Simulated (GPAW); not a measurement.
Two runs on CaS (honeycomb monolayer).

The cell holds 2 atoms: 1 Ca and 1 S. Cell: a = 4.487 Å, b = 4.487 Å, c = 11.400 Å, α = 90.0°, β = 90.0°, γ = 120.0°. Vacuum lies along c.

```xyz
2
Lattice="4.4866 0.0000 0.0000 -2.2433 3.8855 0.0000 0.0000 0.0000 11.4000" Properties=species:S:1:pos:R:3
Ca    0.0000    2.5903    5.6953
S     2.2433    1.2952    5.7048
```

The structure was relaxed with LDA. The runs that relaxed it are not among those shown.

The first (GPAW, one-shot HSE06 on LDA, PAW, 6×6×1 mesh, static) moved the gap on the mesh from 3.26 eV to 4.43 eV.

Question: What gap does the second give (GPAW, G0W0 on LDA, PAW, 6×6×1 mesh, 150 bands, screening to 48 eV, full frequency, Hilbert transform)?

5.81 eV, that is +1.38 eV from the first. The hybrid holds a fixed share of exchange, while G0W0 computes the screening of this system.

These stock PAW sets were not made for GW.

In the G0W0 run levels were corrected at 2 k points alone, so a gap called «on the mesh» is the least over those, and an edge elsewhere would be missed.

Measured cost of this study's runs, whether or not they are used above (GPAW, CaS, 2 atoms, cutoff 450 eV), all on 4 MPI ranks of Arm Neoverse V1, shared host:

| run | level | k-mesh | bands | screening cutoff | frequencies | wall time |
| --- | --- | --- | --- | --- | --- | --- |
| SCF | LDA | 9×9×1 | – | – | – | 11 s |
| states at fixed density | LDA | 6×6×1 | 332 | – | – | 2.5 min |
| G0W0 | LDA | 6×6×1 | 150 | 48 eV | full frequency | 64 s |
| hybrid levels | HSE06 on LDA | 6×6×1 | – | – | – | 3.9 s |

Each time is that of one step. Some steps read the files of earlier runs, which need not all be listed here.

[Paths, hosts, dates, memory and timing lines, banners, echoed tables and standing remarks are left out of the program output.]

[Logs are printed without paths, hosts, clocks, repeated set-up lines and the standing remarks that a program may print on its own settings, such as how far it seeks lower states.]

[Runs of the session that timed out or met a known fault of the program may be left out.]

[Hosts, paths, dates, database ids (printed as entryN), source tags and the programs' standing remarks are cut or masked in the printed files.]
